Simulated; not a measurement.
# Si2As4W (MoSi2N4-type monolayer): the gap up the ladder of methods

Which level of theory is worth its cost for the gap of Si2As4W (MoSi2N4-type monolayer)?

Calculated with an electronic-structure code; density functionals, hybrids and G0W0, plane waves, PAW.

This is a report of a sequence of runs, with most program output left out.

In doubt: masses and optical values from hybrid runs of this build are listed as unsure (step 7), which bears on the screening that GW takes from such a start.

## (1) The structure

The cell holds 7 atoms: 1 W, 4 As and 2 Si. Its edges and angles: a = 3.552 Å, b = 3.552 Å, c = 42.800 Å, α = 90.0°, β = 90.0°, γ = 120.0°. Vacuum lies along c.

The structure was relaxed with LDA. The runs that relaxed it are not among those shown. Spin-orbit coupling is left out unless a step names it. The Coulomb interaction is cut off across the vacuum.

## (2) LDA on the 6×6×1 mesh

Levels along a band path, at the cheap level, show where the edges lie and whether the meshes to come will hold them.

This step: DFT, LDA, plane waves, PAW; PAW set soft_1.

Input file input.yaml:

```yaml
crystal:
  lattice:
    - [3.5515699494, 0.0, 0.0]
    - [-1.7757849747, 3.0757497995, 0.0]
    - [0.0, 0.0, 42.8]
  atoms:
    - { symbol: W, position: [0.0, 0.0, 0.5] }
    - { symbol: As, position: [0.3333333333, 0.6666666667, 0.5345136757] }
    - { symbol: As, position: [0.3333333333, 0.6666666667, 0.4654863243] }
    - { symbol: Si, position: [0.3333333333, 0.6666666667, 0.5886517272] }
    - { symbol: Si, position: [0.3333333333, 0.6666666667, 0.4113482728] }
    - { symbol: As, position: [0.6666666667, 0.3333333333, 0.6143724848] }
    - { symbol: As, position: [0.6666666667, 0.3333333333, 0.3856275152] }
  periodic: [true, true, false]
kpoints:
  mp_grid: { grid: [6, 6, 1] }
  band_path:
    path:
      - [0, 0, 0]
      - [0.5, 0, 0]
      - [0.3333333333333, 0.3333333333333, 0]
      - [0, 0, 0]
    npoints: 10
hamiltonian:
  xc: lda
  pseudopotentials: { kind: paw, paw: { folder: soft_1 }, xc_functional: pbe }
scf:
  occupations: { method: fermi_dirac, width: 0.02 }
  n_extra_bands: 6
output:
  eigenvalues: true
  forces: true
  stress: true
  write_density: true
  write_potential: true
  elf: true
  volumetric_format: npy
```

Started as:

```sh
$ dft run input.yaml --threads 4 --pin off --max-ram 17510MiB --backend cpu --events-out ev --progress --plain --runs-dir out
```

Wall time 15 s (4 threads of Arm Neoverse V1, shared host); peak memory 1 GiB.

This step gave:

| Item | Value |
| --- | --- |
| filled bands | 41 |
| gap | 0.5027 eV |
| valence top at | K |
| conduction bottom at | K |
| least direct gap | 0.5027 eV |
| cell height | 42.80 Å |
| thickness between outer atoms | 9.790 Å |
| ionisation potential (top face) | 4.877 eV |
| electron affinity (top face) | 4.375 eV |

The gap is direct, at (0.333, 0.333, 0.000).

## (3) LDA+SOC on the 9×9×1 mesh

Spin-orbit coupling can split or shift the edges; a non-collinear run measures by how much.

This step: DFT, LDA with spin-orbit coupling, plane waves, PAW; PAW set soft_1.

input.yaml: that of step 2 with these lines changed.

```diff
@@ -15,3 +15,3 @@
 kpoints:
-  mp_grid: { grid: [6, 6, 1] }
+  mp_grid: { grid: [9, 9, 1] }
   band_path:
@@ -25,6 +25,9 @@
   xc: lda
-  pseudopotentials: { kind: paw, paw: { folder: soft_1 }, xc_functional: pbe }
+  pseudopotentials: { kind: paw_fr, paw: { folder: soft_1 }, xc_functional: pbe }
 scf:
   occupations: { method: fermi_dirac, width: 0.02 }
-  n_extra_bands: 6
+  n_extra_bands: 12
+magnetization:
+  noncollinear: true
+  spin_orbit: true
 output:
@@ -33,5 +36 @@
   stress: true
-  write_density: true
-  write_potential: true
-  elf: true
-  volumetric_format: npy
```

Wall time 3.3 min (4 threads); peak memory 3.5 GiB; 13 min of CPU time.

Numbers from this step:

```
filled bands                    : 82
gap                             : 0.2303 eV
valence top at                  : K
conduction bottom at            : K
least direct gap                : 0.2303 eV
cell height                     : 42.80 Å
thickness between outer atoms   : 9.790 Å
ionisation potential (top face) : 4.632 eV
electron affinity (top face)    : 4.402 eV
```

The gap stands −0.27 eV against LDA.

## (4) HSE06 on the 6×6×1 mesh

The screened hybrid is the usual rung above semilocal functionals: a quarter of exact exchange, cut off beyond a few ångström.

This step: DFT, HSE06, plane waves, PAW; PAW set soft_1.

Input file input.yaml:

```yaml
crystal:
  lattice:
    - [3.5515699494, 0.0, 0.0]
    - [-1.7757849747, 3.0757497995, 0.0]
    - [0.0, 0.0, 42.8]
  atoms:
    - { symbol: W, position: [0.0, 0.0, 0.5] }
    - { symbol: As, position: [0.3333333333, 0.6666666667, 0.5345136757] }
    - { symbol: As, position: [0.3333333333, 0.6666666667, 0.4654863243] }
    - { symbol: Si, position: [0.3333333333, 0.6666666667, 0.5886517272] }
    - { symbol: Si, position: [0.3333333333, 0.6666666667, 0.4113482728] }
    - { symbol: As, position: [0.6666666667, 0.3333333333, 0.6143724848] }
    - { symbol: As, position: [0.6666666667, 0.3333333333, 0.3856275152] }
  periodic: [true, true, false]
kpoints:
  mp_grid: { grid: [6, 6, 1] }
  band_path:
    path: [[0.0, 0.0, 0.0], [0.5, 0.0, 0.0], [0.3333333333, 0.3333333333, 0.0]]
    npoints: 1
hamiltonian:
  xc: hse06
  pseudopotentials: { kind: paw, paw: { folder: soft_1 } }
scf:
  occupations: { method: fixed }
  n_extra_bands: 6
  convergence: { dr2_threshold: 1.0e-10 }
output:
  eigenvalues: true
```

Run time: 3 min. Hardware: 4 threads; peak memory 8.3 GiB.

This step gave:

```
gap                             : 0.7786 eV
valence top at                  : K
conduction bottom at            : K
least direct gap                : 0.7786 eV
ionisation potential (top face) : 4.869 eV
electron affinity (top face)    : 4.090 eV
```

The gap stands +0.28 eV against LDA.

## (5) PBE0 on the 6×6×1 mesh

PBE0 differs from HSE06 by long-range exchange, so the pair shows what that tail is worth.

This step: DFT, PBE0, plane waves, PAW; PAW set soft_1.

input.yaml: that of step 4 with these lines changed.

```diff
@@ -20,3 +20,3 @@
 hamiltonian:
-  xc: hse06
+  xc: pbe0
   pseudopotentials: { kind: paw, paw: { folder: soft_1 } }
@@ -25,3 +25,2 @@
   n_extra_bands: 6
-  convergence: { dr2_threshold: 1.0e-10 }
 output:
```

Wall time 2.8 min (4 threads); peak memory 8.2 GiB.

Numbers from this step:

```yaml
gap: 1.349 eV
valence_top_at: K
conduction_bottom_at: K
least_direct_gap: 1.349 eV
ionisation_potential_top_face: 5.151 eV
electron_affinity_top_face: 3.803 eV
```

The gap stands +0.85 eV against LDA.

## (6) G0W0@LDA, 6×6×1 mesh, 556 empty bands, screening to 65 eV, PAW set soft_1 files

G0W0 replaces the xc potential by the self-energy, built once from these orbitals. Only a window of levels is corrected, while the sums run over the empty bands that the input names. This step takes PAW set soft_1 files.

This step: G0W0 on LDA, plane waves, PAW; PAW set soft_1.

input.yaml: that of step 5 with these lines changed.

```diff
@@ -16,12 +16,13 @@
   mp_grid: { grid: [6, 6, 1] }
-  band_path:
-    path: [[0.0, 0.0, 0.0], [0.5, 0.0, 0.0], [0.3333333333, 0.3333333333, 0.0]]
-    npoints: 1
 hamiltonian:
-  xc: pbe0
-  pseudopotentials: { kind: paw, paw: { folder: soft_1 } }
+  xc: lda
+  pseudopotentials: { kind: paw, paw: { folder: soft_1 }, xc_functional: pbe }
 scf:
   occupations: { method: fixed }
-  n_extra_bands: 6
-output:
-  eigenvalues: true
+  convergence: { dr2_threshold: 1.0e-10 }
+gw:
+  n_empty_bands: 556
+  ecut_chi: 65.0
+  qp_bands: [v2, c2]
+  qp_kpoints: band_edges
+  screening: { model: contour_deformation }
```

The job ended after 16 min (4 threads; peak memory 7.2 GiB).

This step gave:

```
bands summed                                 : 597
plane waves in the screening matrix          : 579
G0W0 gap on the mesh                         : 0.6112 eV
k of the valence top                         : 0.3333, 0.3333, 0
k of the conduction bottom                   : 0.3333, 0.3333, 0
starting gap on the mesh                     : 0.5027 eV
least direct G0W0 gap on the computed points : 0.6112 eV
```

The gap on the mesh goes from 0.50 eV to 0.61 eV, a correction of +0.11 eV. The program marks an edge row as in doubt. Between the two edge states, bare exchange in place of the xc potential would open the gap by 3.53 eV, and correlation takes back 3.42 eV.

## (7) G0W0@HSE06, 6×6×1 mesh, 258 empty bands, screening to 39 eV, PAW set soft_1 files

The same correction from a different start measures what one shot leaves open. Bands and cutoff are not those of the step before, so part of the change comes from them.

This step: G0W0 on HSE06, plane waves, PAW; PAW set soft_1.

input.yaml: that of step 6 with these lines changed.

```diff
@@ -17,10 +17,9 @@
 hamiltonian:
-  xc: lda
-  pseudopotentials: { kind: paw, paw: { folder: soft_1 }, xc_functional: pbe }
+  xc: hse06
+  pseudopotentials: { kind: paw, paw: { folder: soft_1 } }
 scf:
   occupations: { method: fixed }
-  convergence: { dr2_threshold: 1.0e-10 }
 gw:
-  n_empty_bands: 556
-  ecut_chi: 65.0
+  n_empty_bands: 258
+  ecut_chi: 39.0
   qp_bands: [v2, c2]
```

Elapsed: 12 min, on 4 threads; peak memory 11 GiB.

This step gave:

```yaml
bands_summed: 299
plane_waves_in_the_screening_matrix: 241
g0w0_gap_on_the_mesh: 0.8553 eV
k_of_the_valence_top: 0.3333, 0.3333, 0
k_of_the_conduction_bottom: 0.3333, 0.3333, 0
starting_gap_on_the_mesh: 0.7786 eV
least_direct_g0w0_gap_on_the_computed_points: 0.8553 eV
```

Against the run with 6×6×1 mesh, 556 empty bands, screening to 65 eV, PAW set soft_1 files on LDA, the gap moves by +0.24 eV, while the start moved by +0.28 eV.

## (8) Gap and cost by level

Times are wall times on 4 threads of Arm Neoverse V1, shared host, good to a factor of about two. G0W0 rows are gaps on the mesh, lowered by the amount that the mesh misses the start's edges, a rough step that assumes the same correction there, and left as they are where G0W0 moved an edge. Each GW time includes its own self-consistent start, and the row with a band path holds that path's cost.

| level | mesh | empty bands, cutoff | gap (eV) | least direct gap (eV) | time |
| --- | --- | --- | --- | --- | --- |
| LDA | 6×6×1 | - | 0.50 | 0.50 | 15 s |
| LDA+SOC | 9×9×1 | - | 0.23 | 0.23 | 3.3 min |
| HSE06 | 6×6×1 | - | 0.78 | 0.78 | 3 min |
| PBE0 | 6×6×1 | - | 1.35 | 1.35 | 2.8 min |
| G0W0@LDA | 6×6×1 | 556, 65 eV | 0.61 | - | 16 min |
| G0W0@HSE06 | 6×6×1 | 258, 39 eV | 0.86 | - | 12 min |

## (9) Results

```json
{
  "LDA": "0.50 eV",
  "LDA+SOC": "0.23 eV",
  "HSE06": "0.78 eV",
  "PBE0": "1.35 eV",
  "G0W0@LDA": "0.61 eV (597 bands)",
  "G0W0@HSE06": "0.86 eV (299 bands)",
  "how G0W0 is read": "gap on the mesh, lowered by the amount that the mesh misses the start's edges, a rough step that assumes the same correction there",
  "known limits": "not at the basis limit; coarse mesh for a sheet; no spin-orbit coupling"
}
```

**Reading.** The lowest rung within 0.25 eV of G0W0@LDA is LDA (0.50 eV). Of the functionals, LDA lies nearest G0W0@LDA (−0.11 eV), at 0.016 times its time. The G0W0 values span 0.24 eV over their starting points, which themselves span 0.28 eV; the highest and lowest are at different counts of bands, so the spread is not like for like. PBE0 lies 0.57 eV above HSE06, from the long-range exchange that HSE06 screens away. Spin-orbit coupling changes the LDA gap by −0.27 eV; only rows marked SOC hold it. The G0W0 rows differ in bands and cutoff, so their differences hold a basis part of either sign. Bands and cutoff are finite, so the gap is not at the basis limit. The miss can reach some tenths of an eV and take either sign; the mesh is an error of its own. Mesh or cutoff lie under what a gap needs, so these runs test behaviour and cost; their gaps are not to be quoted. The mesh in the plane is coarse for a sheet; gap and any exciton binding can still move on denser ones. The program marks a band-edge row as in doubt, so the gap is less sure than its digits.

[Paths, hosts, dates, memory and timing lines, banners, echoed tables and standing remarks are left out of the program output.]

[Logs are printed without paths, hosts, clocks, repeated set-up lines and the standing remarks that a program may print on its own settings, such as how far it seeks lower states.]

[Runs of the session that timed out or met a known fault of the program may be left out.]

[Cells called generated may have been cut or substituted from an entry of the Crystallography Open Database or the Materials Project.]

[Hosts, paths, dates, database ids (printed as entryN), source tags and the programs' standing remarks are cut or masked in the printed files.]
